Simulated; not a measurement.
Records of electronic-structure calculations.

```
Stack of honeycomb ZnO under 2H-WS2, shifted by two thirds of the diagonal in a 
1.0
     3.21168    0.00000    0.00000
    -1.60584    2.78139    0.00000
     0.00000    0.00000   24.09603
O Zn S W
1 1 2 1
Direct
  0.66667 0.33333 0.37351
  0.33333 0.66667 0.37520
  0.00000 0.00000 0.49726
  0.00000 0.00000 0.62649
  0.66667 0.33333 0.56185
# method: plane-wave DFT, PBE-D3(BJ), built-in PAW (and 1 further level or step)
# program: unnamed code
# settings of one run: cutoff 420 eV, 18×18×1 k-mesh, smearing width 0.02585 eV, 2 layers, PAW set soft 2
# cost: 4 runs, 5.3 min in all on 2 threads of Arm Neoverse N1, shared host (the runs of this entry)
# notes: The program’s warnings: xc potential rough in thin density. Semilocal functionals give gaps that are too small, and excitons are not included. Spin-orbit coupling is left out, which matters for the bands of elements this heavy.
# gap without field: 0.876 eV
# ionisation energy, upper face: 4.95 eV
# electron affinity, upper face: 4.08 eV
# step between the vacuum levels: -0.136 eV
# equivalent conductor thickness, atoms held: 7.31 Å
```

[Logs are printed without paths, hosts, clocks, repeated set-up lines and the standing remarks that a program may print on its own settings, such as how far it seeks lower states.]

[Hosts, paths, dates, database ids (printed as entryN), source tags and the programs' standing remarks are cut or masked in the printed files.]

[Maps of the electrostatic potential energy from the program leave out the sawtooth potential of an applied field or a dipole correction, so their vacuum need not be flat; planar profiles and work functions include it.]
